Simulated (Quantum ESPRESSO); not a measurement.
# 1T-HfSSe, 2 layers, AA stacking, stepped through the field along the normal, part 3 of 4

Wanted: a table for 1T-HfSSe, 2 layers, AA stacking against the field along the normal, and what can be fitted to it.

Quantum ESPRESSO 7.5; plane-wave DFT, PBE, GBRV ultrasoft pseudopotentials.

So far. Step 2 (Variable-cell relaxation of the reference):  The last row is no step: it is a fresh SCF in the final cell with a new plane-wave basis, -1 meV from the row before.

## Step 5: Band structure, 0 V/Å

Bands along a path place the edges.

m0.bands.in

```
&control
  prefix = 'm0.bands'
  outdir = './out'
  pseudo_dir = './pseudo'
  calculation = 'bands'
  tefield = .true.
  dipfield = .true.
/
&system
  ibrav = 0
  nat = 6
  ntyp = 3
  ecutwfc = 40
  ecutrho = 200
  occupations = 'smearing'
  smearing = 'fd'
  degauss = 0.002
  edir = 3
  emaxpos = 0.97
  eopreg = 0.04
  eamp = 0.0
  nbnd = 30
/
&electrons
  conv_thr = 1e-07
  mixing_beta = 0.4
  electron_maxstep = 120
  mixing_mode = 'local-TF'
/
ATOMIC_SPECIES
  Se  78.9710  se_pbe_v1.uspp.F.UPF
  Hf  178.4900  hf_pbe_v1.uspp.F.UPF
  S   32.0600  s_pbe_v1.4.uspp.F.UPF
CELL_PARAMETERS angstrom
  3.67319908400000 0.00000000000000 0.00000000000000
  -1.83659954200000 3.18108372000000 0.00000000000000
  0.00000000000000 0.00000000000000 26.92424315000000
ATOMIC_POSITIONS crystal
  Se  0.666666666700 0.333333333300 0.332755529400
  Hf  0.000000000000 0.000000000000 0.393443680900
  S   0.333333333300 0.666666666700 0.445374224300
  Se  0.666666666700 0.333333333300 0.554768557900
  Hf  0.000000000000 0.000000000000 0.615318601200
  S   0.333333333300 0.666666666700 0.667353731900
K_POINTS crystal_b
4
  0.0000000000 0.0000000000 0.0000000000 10
  0.5000000000 0.0000000000 0.0000000000 10
  0.3333333333 0.3333333333 0.0000000000 10
  0.0000000000 0.0000000000 0.0000000000 1
```

Run with:

```console
> cp -r out/m0.scf.save out/m0.bands.save
> cp out/m0.scf.xml out/m0.bands.xml
> OMP_NUM_THREADS=1 mpirun -n 4 pw.x -nk 4 -in m0.bands.in > m0.bands.out
```

The log of the run:

```text
[banner, memory and clock lines left out]
Program PWSCF v.7.5 starts

          URL

     Presently no symmetry can be used with electric field

     Atomic positions and unit cell read from directory:
     ./out/m0.bands.save/

     G-vector sticks info

     bravais-lattice index     =            0
     lattice parameter (alat)  =       6.9413  a.u.
     unit-cell volume          =    2123.0473 (a.u.)^3
     number of atoms/cell      =            6
     number of atomic types    =            3
     number of electrons       =        48.00
     number of Kohn-Sham states=           30
     kinetic-energy cutoff     =      40.0000  Ry
     charge density cutoff     =     200.0000  Ry
     Exchange-correlation=  SLA  PW   PBX  PBC
                           (   1   4   3   4   0   0   0)

     celldm(1)=   6.941340  celldm(2)=   0.000000  celldm(3)=   0.000000
     celldm(4)=   0.000000  celldm(5)=   0.000000  celldm(6)=   0.000000

     crystal axes: (cart. coord. in units of alat)
               a(1) = (   1.000000   0.000000   0.000000 )
               a(2) = (  -0.500000   0.866025   0.000000 )
               a(3) = (   0.000000   0.000000   7.329917 )

     reciprocal axes: (cart. coord. in units 2 pi/alat)
               b(1) = (  1.000000  0.577350 -0.000000 )
               b(2) = (  0.000000  1.154701  0.000000 )
               b(3) = (  0.000000 -0.000000  0.136427 )

     PseudoPot. # 1 for Se read from file:
     ./pseudo/se_pbe_v1.uspp.F.UPF
     Pseudo is Ultrasoft + core correction, Zval =  6.0
     Generated by new atomic code, or converted to UPF format
     Using radial grid of  877 points,  6 beta functions with:
                l(1) =   0
                l(2) =   0
                l(3) =   1
                l(4) =   1
                l(5) =   2
                l(6) =   2
     Q(r) pseudized with  8 coefficients,  rinner =    1.300   1.300   1.300
                                                       1.300   1.300

     PseudoPot. # 2 for Hf read from file:
     ./pseudo/hf_pbe_v1.uspp.F.UPF
     Pseudo is Ultrasoft + core correction, Zval = 12.0
     Generated by new atomic code, or converted to UPF format
     Using radial grid of  921 points,  8 beta functions with:
                l(1) =   0
                l(2) =   0
                l(3) =   0
                l(4) =   1
                l(5) =   1
                l(6) =   2
                l(7) =   2
                l(8) =   3
     Q(r) pseudized with  6 coefficients,  rinner =    1.200   1.200   1.200
                                                       1.200   1.200   1.200
                                                       1.200

     PseudoPot. # 3 for S  read from file:
     ./pseudo/s_pbe_v1.4.uspp.F.UPF
     Pseudo is Ultrasoft + core correction, Zval =  6.0
     Generated by new atomic code, or converted to UPF format
     Using radial grid of  907 points,  6 beta functions with:
                l(1) =   0
                l(2) =   0
                l(3) =   1
                l(4) =   1
                l(5) =   2
                l(6) =   2
     Q(r) pseudized with  8 coefficients,  rinner =    1.300   1.300   1.300
                                                       1.300   1.300

     atomic species   valence    mass     pseudopotential
     Se                6.00    78.97100     Se( 1.00)
     Hf               12.00   178.49000     Hf( 1.00)
     S                 6.00    32.06000     S ( 1.00)

     No symmetry found

   Cartesian axes

     site n.     atom                  positions (alat units)
         1        Se     tau(   1) = (   0.5000000   0.2886751   2.4390703  )
         2        Hf     tau(   2) = (   0.0000000   0.0000000   2.8839094  )
         3        S      tau(   3) = (  -0.0000000   0.5773503   3.2645559  )
         4        Se     tau(   4) = (   0.5000000   0.2886751   4.0664073  )
         5        Hf     tau(   5) = (   0.0000000   0.0000000   4.5102341  )
         6        S      tau(   6) = (  -0.0000000   0.5773503   4.8916472  )

     number of k points=    31  Fermi-Dirac smearing, width (Ry)=  0.0020
                       cart. coord. in units 2pi/alat
        k(    1) = (   0.0000000   0.0000000   0.0000000), wk =   0.0645161
        k(    2) = (   0.0500000   0.0288675   0.0000000), wk =   0.0645161
        k(    3) = (   0.1000000   0.0577350   0.0000000), wk =   0.0645161
        k(    4) = (   0.1500000   0.0866025   0.0000000), wk =   0.0645161
        k(    5) = (   0.2000000   0.1154701   0.0000000), wk =   0.0645161
        k(    6) = (   0.2500000   0.1443376   0.0000000), wk =   0.0645161
        k(    7) = (   0.3000000   0.1732051   0.0000000), wk =   0.0645161
        k(    8) = (   0.3500000   0.2020726   0.0000000), wk =   0.0645161
        k(    9) = (   0.4000000   0.2309401   0.0000000), wk =   0.0645161
        k(   10) = (   0.4500000   0.2598076   0.0000000), wk =   0.0645161
        k(   11) = (   0.5000000   0.2886751   0.0000000), wk =   0.0645161
        k(   12) = (   0.4833333   0.3175426   0.0000000), wk =   0.0645161
        k(   13) = (   0.4666667   0.3464102   0.0000000), wk =   0.0645161
        k(   14) = (   0.4500000   0.3752777   0.0000000), wk =   0.0645161
        k(   15) = (   0.4333333   0.4041452   0.0000000), wk =   0.0645161
        k(   16) = (   0.4166667   0.4330127   0.0000000), wk =   0.0645161
        k(   17) = (   0.4000000   0.4618802   0.0000000), wk =   0.0645161
        k(   18) = (   0.3833333   0.4907477   0.0000000), wk =   0.0645161
        k(   19) = (   0.3666667   0.5196152   0.0000000), wk =   0.0645161
        k(   20) = (   0.3500000   0.5484828   0.0000000), wk =   0.0645161
        k(   21) = (   0.3333333   0.5773503   0.0000000), wk =   0.0645161
        k(   22) = (   0.3000000   0.5196152   0.0000000), wk =   0.0645161
        k(   23) = (   0.2666667   0.4618802   0.0000000), wk =   0.0645161
        k(   24) = (   0.2333333   0.4041452   0.0000000), wk =   0.0645161
        k(   25) = (   0.2000000   0.3464102   0.0000000), wk =   0.0645161
        k(   26) = (   0.1666667   0.2886751   0.0000000), wk =   0.0645161
        k(   27) = (   0.1333333   0.2309401   0.0000000), wk =   0.0645161
        k(   28) = (   0.1000000   0.1732051   0.0000000), wk =   0.0645161
        k(   29) = (   0.0666667   0.1154701   0.0000000), wk =   0.0645161
        k(   30) = (   0.0333333   0.0577350   0.0000000), wk =   0.0645161
        k(   31) = (   0.0000000   0.0000000   0.0000000), wk =   0.0645161

     Dense  grid:   101533 G-vectors     FFT dimensions: (  32,  32, 240)

     Smooth grid:    72277 G-vectors     FFT dimensions: (  27,  27, 216)

     Check: negative core charge=   -0.000014

[...]
1.1289   1.2058   3.5332   3.5853   3.6394   3.7936

          k = 0.4000 0.2309 0.0000 (  9074 PWs)   bands (ev):

   -62.1133 -62.1123 -30.8346 -30.8342 -30.7377 -30.7365 -30.7162 -30.7159
   -12.0788 -11.9828 -11.6432 -11.5676  -4.6462  -4.5149  -3.5196  -3.1282
    -2.6182  -2.5104  -2.4188  -2.2609  -1.5461  -1.0050  -0.9395  -0.8077
     1.0456   1.1243   3.6997   3.7352   3.8201   3.8847

          k = 0.4500 0.2598 0.0000 (  9072 PWs)   bands (ev):

   -62.1129 -62.1120 -30.8464 -30.8459 -30.7352 -30.7340 -30.7189 -30.7186
   -12.0265 -11.9494 -11.5609 -11.4971  -4.8348  -4.7489  -3.4572  -3.0813
    -2.5339  -2.5039  -2.4391  -2.3260  -1.6399  -1.0848  -0.9480  -0.8093
     0.9978   1.0745   3.8189   3.8357   3.9104   3.9603

          k = 0.5000 0.2887 0.0000 (  9038 PWs)   bands (ev):

   -62.1128 -62.1118 -30.8503 -30.8498 -30.7343 -30.7331 -30.7199 -30.7195
   -12.0110 -11.9415 -11.5273 -11.4693  -4.8996  -4.8347  -3.4218  -3.0577
    -2.5429  -2.4773  -2.4470  -2.3710  -1.6561  -1.1021  -0.9497  -0.8082
     0.9820   1.0577   3.8643   3.8706   3.9539   3.9659

          k = 0.4833 0.3175 0.0000 (  9059 PWs)   bands (ev):

   -62.1128 -62.1118 -30.8497 -30.8492 -30.7343 -30.7331 -30.7211 -30.7207
   -12.0062 -11.9369 -11.5278 -11.4705  -4.8860  -4.8223  -3.4253  -3.0713
    -2.5512  -2.4786  -2.4371  -2.3651  -1.6497  -1.1119  -1.0183  -0.8775
     1.0384   1.1230   3.8480   3.8500   3.9467   3.9561

          k = 0.4667 0.3464 0.0000 (  9073 PWs)   bands (ev):

   -62.1128 -62.1118 -30.8479 -30.8474 -30.7340 -30.7329 -30.7246 -30.7243
   -11.9922 -11.9233 -11.5292 -11.4740  -4.8456  -4.7855  -3.4356  -3.1102
    -2.5695  -2.4867  -2.4090  -2.3488  -1.6376  -1.2120  -1.1243  -1.0557
     1.1839   1.2915   3.7961   3.8097   3.9186   3.9254

          k = 0.4500 0.3753 0.0000 (  9073 PWs)   bands (ev):

   -62.1127 -62.1117 -30.8449 -30.8444 -30.7336 -30.7325 -30.7302 -30.7299
   -11.9700 -11.9017 -11.5314 -11.4795  -4.7792  -4.7249  -3.4524  -3.1683
    -2.5937  -2.5027  -2.3708  -2.3236  -1.6550  -1.4172  -1.3000  -1.1632
     1.3762   1.5129   3.7256   3.7588   3.8624   3.8787

          k = 0.4333 0.4041 0.0000 (  9083 PWs)   bands (ev):

   -62.1126 -62.1116 -30.8408 -30.8404 -30.7378 -30.7374 -30.7331 -30.7319
   -11.9414 -11.8736 -11.5344 -11.4862  -4.6883  -4.6416  -3.4749  -3.2380
    -2.6306  -2.5363  -2.3317  -2.2865  -1.8020  -1.5453  -1.5109  -1.2262
     1.5867   1.7491   3.6426   3.6958   3.7858   3.8255

          k = 0.4167 0.4330 0.0000 (  9093 PWs)   bands (ev):

   -62.1125 -62.1115 -30.8358 -30.8353 -30.7468 -30.7465 -30.7325 -30.7313
   -11.9088 -11.8412 -11.5381 -11.4930  -4.5756  -4.5367  -3.5014  -3.3122
    -2.6994  -2.6154  -2.2992  -2.2345  -1.9955  -1.7464  -1.5336  -1.3093
     1.8025   1.9783   3.5475   3.6027   3.7086   3.7782

          k = 0.4000 0.4619 0.0000 (  9093 PWs)   bands (ev):

   -62.1124 -62.1114 -30.8297 -30.8292 -30.7569 -30.7565 -30.7319 -30.7307
   -11.8755 -11.8073 -11.5425 -11.4983  -4.4457  -4.4108  -3.5301  -3.3867
    -2.8257  -2.7665  -2.2685  -2.1823  -2.1078  -1.8667  -1.5601  -1.4108
     2.0191   2.1881   3.4453   3.4782   3.6331   3.7403

          k = 0.3833 0.4907 0.0000 (  9083 PWs)   bands (ev):

   -62.1123 -62.1113 -30.8228 -30.8223 -30.7675 -30.7671 -30.7313 -30.7301
   -11.8452 -11.7753 -11.5473 -11.5003  -4.3064  -4.2637  -3.5608  -3.4610
    -3.0158  -2.9534  -2.2329  -2.1869  -2.0801  -1.9080  -1.6048  -1.5245
     2.2339   2.3682   3.3390   3.3525   3.5475   3.7050

          k = 0.3667 0.5196 0.0000 (  9079 PWs)   bands (ev):

   -62.1122 -62.1112 -30.8153 -30.8148 -30.7782 -30.7778 -30.7308 -30.7297
   -11.8216 -11.7491 -11.5511 -11.4988  -4.1652  -4.0998  -3.6031  -3.5345
    -3.2334  -3.1157  -2.2076  -2.1716  -2.0090  -1.9055  -1.6690  -1.6378
     2.4392   2.5056   3.2100   3.2842   3.4508   3.6665

          k = 0.3500 0.5485 0.0000 (  9077 PWs)   bands (ev):

   -62.1122 -62.1112 -30.8073 -30.8068 -30.7883 -30.7880 -30.7305 -30.7293
   -11.8069 -11.7326 -11.5524 -11.4955  -4.0357  -3.9305  -3.6858  -3.5953
    -3.4182  -3.2175  -2.1990  -2.1256  -1.9368  -1.8917  -1.7480  -1.7266
     2.5816   2.6112   3.1185   3.2592   3.3535   3.6281

          k = 0.3333 0.5774 0.0000 (  9111 PWs)   bands (ev):

   -62.1121 -62.1112 -30.8012 -30.8005 -30.7954 -30.7952 -30.7304 -30.7293
   -11.8021 -11.7273 -11.5521 -11.4935  -3.9697  -3.7967  -3.7768  -3.6492
    -3.4876  -3.2491  -2.1948  -2.1002  -1.8919  -1.8901  -1.7864  -1.7723
     2.6045   2.6760   3.1030   3.2612   3.2951   3.6090

          k = 0.3000 0.5196 0.0000 (  9093 PWs)   bands (ev):

   -62.1122 -62.1113 -30.8128 -30.8123 -30.7800 -30.7796 -30.7310 -30.7298
   -11.8200 -11.7432 -11.5635 -11.5088  -4.1002  -4.0286  -3.6433  -3.5595
    -3.2701  -3.1484  -2.2219  -2.1673  -2.0145  -1.8723  -1.6768  -1.6389
     2.5574   2.5669   2.9792   3.2014   3.5555   3.6895

          k = 0.2667 0.4619 0.0000 (  9125 PWs)   bands (ev):

   -62.1126 -62.1116 -30.8188 -30.8183 -30.7620 -30.7616 -30.7329 -30.7317
   -11.8727 -11.7850 -11.6119 -11.5657  -4.1782  -4.1261  -3.6299  -3.4546
    -2.9581  -2.9450  -2.3305  -2.1609  -2.0964  -1.9158  -1.4505  -1.4204
     2.4279   2.4475   2.8258   3.0881   3.8164   3.8386

          k = 0.2333 0.4041 0.0000 (  9119 PWs)   bands (ev):

   -62.1131 -62.1121 -30.8149 -30.8144 -30.7452 -30.7450 -30.7355 -30.7344
   -11.9749 -11.8707 -11.6845 -11.6460  -4.1296  -4.0224  -3.6465  -3.3734
    -2.8051  -2.7442  -2.4974  -2.1054  -1.9833  -1.8947  -1.1878  -1.1634
     2.2801   2.3002   2.7108   2.9623   3.9247   3.9454

          k = 0.2000 0.3464 0.0000 (  9095 PWs)   bands (ev):

   -62.1139 -62.1129 -30.8013 -30.8008 -30.7423 -30.7412 -30.7271 -30.7268
   -12.1492 -12.0242 -11.7655 -11.6868  -3.9813  -3.8123  -3.6169  -3.3251
    -2.8553  -2.6452  -2.4691  -2.1763  -1.7059  -1.6508  -0.9393  -0.8816
     2.1308   2.1913   2.5947   2.8044   3.9386   3.9903

          k = 0.1667 0.2887 0.0000 (  9069 PWs)   bands (ev):

   -62.1148 -62.1139 -30.7797 -30.7793 -30.7478 -30.7466 -30.7136 -30.7132
   -12.3737 -12.2331 -11.8225 -11.7009  -3.8857  -3.7131  -3.4135  -3.3525
    -2.7657  -2.6260  -2.3432  -2.1073  -1.3767  -1.3395  -0.7573  -0.6025
     2.0540   2.1404   2.4751   2.6297   3.7807   3.8832

          k = 0.1333 0.2309 0.0000 (  9065 PWs)   bands (ev):

   -62.1158 -62.1148 -30.7550 -30.7548 -30.7519 -30.7513 -30.7020 -30.7017
   -12.6080 -12.4581 -11.8608 -11.7048  -4.0121  -3.6469  -3.3920  -3.2007
    -2.5884  -2.5293  -2.0343  -1.8812  -1.0088  -0.9734  -0.6912  -0.3762
     2.0515   2.1388   2.3753   2.4626   3.4367   3.6636

          k = 0.1000 0.1732 0.0000 (  9009 PWs)   bands (ev):

   -62.1168 -62.1158 -30.7599 -30.7587 -30.7261 -30.7257 -30.6929 -30.6926
   -12.8202 -12.6654 -11.8880 -11.7045  -4.2299  -3.6981  -3.2642  -3.0362
    -2.5371  -2.4969  -1.4362  -1.4249  -0.7643  -0.6067  -0.5624  -0.2545
     2.0780   2.1344   2.2672   2.3044   3.0884   3.3688

          k = 0.0667 0.1155 0.0000 (  8999 PWs)   bands (ev):

   -62.1175 -62.1165 -30.7647 -30.7636 -30.7028 -30.7024 -30.6865 -30.6862
   -12.9875 -12.8302 -11.9071 -11.7031  -4.4219  -3.8232  -3.0101  -2.8484
    -2.5656  -2.5265  -1.1076  -0.7489  -0.6544  -0.2532  -0.2188  -0.1501
     2.0701   2.0823   2.1244   2.1421   2.7672   3.0377

          k = 0.0333 0.0577 0.0000 (  8949 PWs)   bands (ev):

   -62.1180 -62.1171 -30.7679 -30.7667 -30.6869 -30.6865 -30.6825 -30.6822
   -13.0940 -12.9357 -11.9187 -11.7018  -4.5478  -3.9205  -2.7366  -2.6768
    -2.6041  -2.5643  -1.3200  -0.4107  -0.0830  -0.0180   0.0866   0.1645
     1.9466   1.9689   1.9944   2.0127   2.5112   2.7228

          k = 0.0000 0.0000 0.0000 (  8965 PWs)   bands (ev):

   -62.1182 -62.1172 -30.7691 -30.7679 -30.6813 -30.6813 -30.6809 -30.6809
   -13.1305 -12.9719 -11.9226 -11.7014  -4.5913  -3.9558  -2.6203  -2.6203
    -2.5803  -2.5803  -1.4556  -0.4315   0.2005   0.2005   0.2892   0.2892
     1.8841   1.8841   1.9072   1.9072   2.4226   2.5963

     XML data file, pseudopotentials, collected wavefunctions

                                        0.00s GPU  (     407 calls)
[key lines of the parts left out:]
Dipole field         -0.0000 Ry au,
```

Run time: 68 s. Hardware: 4 MPI ranks of Arm Neoverse V1, shared host; peak memory 0.5 GiB.

Read from the output:

```
valence top, on the run's zero       : 0.2892 eV
conduction bottom, on the run's zero : 0.9820 eV
gap by band count                    : 0.6928 eV
```

Band numbers count within the set of bands kept for display. Electronic bands along the path, in eV, zero at the highest filled level of the SCF mesh; v1 is the highest filled band, c1 the lowest empty one:

| point | v4 | v3 | v2 | v1 | c1 | c2 | c3 | c4 |
| --- | --- | --- | --- | --- | --- | --- | --- | --- |
| Γ | -0.09 | -0.09 | 0.00 | 0.00 | 1.59 | 1.59 | 1.62 | 1.62 |
| halfway | -1.12 | -1.03 | -0.92 | -0.75 | 1.13 | 1.17 | 2.83 | 2.88 |
| M | -1.95 | -1.39 | -1.24 | -1.10 | 0.69 | 0.77 | 3.58 | 3.58 |
| halfway | -2.28 | -2.04 | -1.82 | -1.60 | 1.51 | 1.69 | 3.26 | 3.31 |
| K | -2.18 | -2.18 | -2.08 | -2.06 | 2.32 | 2.39 | 2.81 | 2.97 |
| halfway | -1.67 | -1.63 | -1.05 | -0.89 | 1.76 | 1.85 | 2.19 | 2.34 |
| Γ | -0.09 | -0.09 | 0.00 | 0.00 | 1.59 | 1.59 | 1.62 | 1.62 |

Along this path the valence top lies at Γ and the conduction bottom at M.

## Step 6: SCF with pw.x, 0.05 V/Å

m1.scf.in

```
&control
  prefix = 'm1.scf'
  outdir = './out'
  pseudo_dir = './pseudo'
  calculation = 'scf'
  tprnfor = .true.
  tefield = .true.
  dipfield = .true.
/
&system
  ibrav = 0
  nat = 6
  ntyp = 3
  ecutwfc = 40
  ecutrho = 200
  occupations = 'smearing'
  smearing = 'fd'
  degauss = 0.002
  edir = 3
  emaxpos = 0.97
  eopreg = 0.04
  eamp = 0.00097235
  nbnd = 30
/
&electrons
  conv_thr = 1e-09
  mixing_beta = 0.4
  electron_maxstep = 120
  mixing_mode = 'plain'
  startingpot = 'file'
/
ATOMIC_SPECIES
  Se  78.9710  se_pbe_v1.uspp.F.UPF
  Hf  178.4900  hf_pbe_v1.uspp.F.UPF
  S   32.0600  s_pbe_v1.4.uspp.F.UPF
CELL_PARAMETERS angstrom
  3.67319908400000 0.00000000000000 0.00000000000000
  -1.83659954200000 3.18108372000000 0.00000000000000
  0.00000000000000 0.00000000000000 26.92424315000000
ATOMIC_POSITIONS crystal
  Se  0.666666666700 0.333333333300 0.332755529400
  Hf  0.000000000000 0.000000000000 0.393443680900
  S   0.333333333300 0.666666666700 0.445374224300
  Se  0.666666666700 0.333333333300 0.554768557900
  Hf  0.000000000000 0.000000000000 0.615318601200
  S   0.333333333300 0.666666666700 0.667353731900
K_POINTS automatic
  12 12 1 0 0 0
```

Run with:

```console
> cp -r out/m0.scf.save out/m1.scf.save
> OMP_NUM_THREADS=1 mpirun -n 4 pw.x -nk 4 -in m1.scf.in > m1.scf.out
```

The log of the run:

```text
[banner, memory and clock lines left out]
Program PWSCF v.7.5 starts
[...]
number of electrons       =        48.00
     number of Kohn-Sham states=           30
     kinetic-energy cutoff     =      40.0000  Ry
     charge density cutoff     =     200.0000  Ry
[...]
number of k points=    74  Fermi-Dirac smearing, width (Ry)=  0.0020
[...]
Dense  grid:   101533 G-vectors     FFT dimensions: (  32,  32, 240)
[...]
The initial density is read from file :
[...]
negative rho (up, down):  2.272E-01 0.000E+00
[...]
Starting wfcs are   42 randomized atomic wfcs
[...]
negative rho (up, down):  2.272E-01 0.000E+00
[...]
estimated scf accuracy    <       0.00413932 Ry
[...]
negative rho (up, down):  2.272E-01 0.000E+00
[...]
estimated scf accuracy    <       0.03292989 Ry
[...]
negative rho (up, down):  2.272E-01 0.000E+00
[...]
estimated scf accuracy    <       0.00007140 Ry
[...]
negative rho (up, down):  2.272E-01 0.000E+00
[...]
estimated scf accuracy    <       0.00001429 Ry
[...]
negative rho (up, down):  2.272E-01 0.000E+00
[...]
estimated scf accuracy    <       0.00000235 Ry
[...]
negative rho (up, down):  2.272E-01 0.000E+00
[...]
estimated scf accuracy    <       0.00000041 Ry
[...]
negative rho (up, down):  2.272E-01 0.000E+00
[...]
estimated scf accuracy    <       0.00000075 Ry
[...]
negative rho (up, down):  2.272E-01 0.000E+00
[...]
estimated scf accuracy    <       0.00000051 Ry
[...]
negative rho (up, down):  2.272E-01 0.000E+00
[...]
estimated scf accuracy    <       0.00000009 Ry
[...]
negative rho (up, down):  2.272E-01 0.000E+00
[...]
estimated scf accuracy    <          4.0E-09 Ry
[...]
negative rho (up, down):  2.272E-01 0.000E+00
[...]
estimated scf accuracy    <          1.0E-09 Ry
[...]
negative rho (up, down):  2.272E-01 0.000E+00
[...]
Computed dipole along edir(3) :
        Dipole                0.0609 Ry au,          0.1547 Debye
        Dipole field          0.0004 Ry au,
        E field amplitude [Ha a.u.]:  9.7235E-04
        Potential amp.        0.0598 Ry
        Total length         48.8443 bohr
[...]
the Fermi energy is     0.6284 ev
!    total energy              =    -453.97335169 Ry
     estimated scf accuracy    <          3.7E-10 Ry
     smearing contrib. (-TS)   =      -0.00000001 Ry
     internal energy E=F+TS    =    -453.97335168 Ry
[...]
one-electron contribution =   -2112.84903958 Ry
     hartree contribution      =    1059.34112676 Ry
     xc contribution           =    -227.85960844 Ry
     ewald contribution        =     827.39426601 Ry
     electric field correction =      -0.00009643 Ry
     convergence has been achieved in  12 iterations
     negative rho (up, down):  2.272E-01 0.000E+00
[...]
Total force =     0.006416     Total SCF correction =     0.000088
[...]
```

The job ended after 3 min (4 MPI ranks; peak memory 1.3 GiB; 12 min of CPU time).

This step gave:

| Item | Value |
| --- | --- |
| free energy | -6176.6221 eV |
| Fermi energy | 0.6284 eV |
| dipole along the normal | 0.03221 e·Å |
| valence top, on the run's zero | 0.2961 eV |
| conduction bottom, on the run's zero | 0.9809 eV |
| gap by band count | 0.6848 eV |

(Continued in part 4 of 4.)

[Logs are printed without paths, hosts, clocks, repeated set-up lines and the standing remarks that a program may print on its own settings, such as how far it seeks lower states.]

[Hosts, paths, dates, database ids (printed as entryN), source tags and the programs' standing remarks are cut or masked in the printed files.]

[Maps of the electrostatic potential energy from the unnamed code leave out the sawtooth potential of an applied field or a dipole correction, so their vacuum need not be flat; planar profiles and work functions include it.]
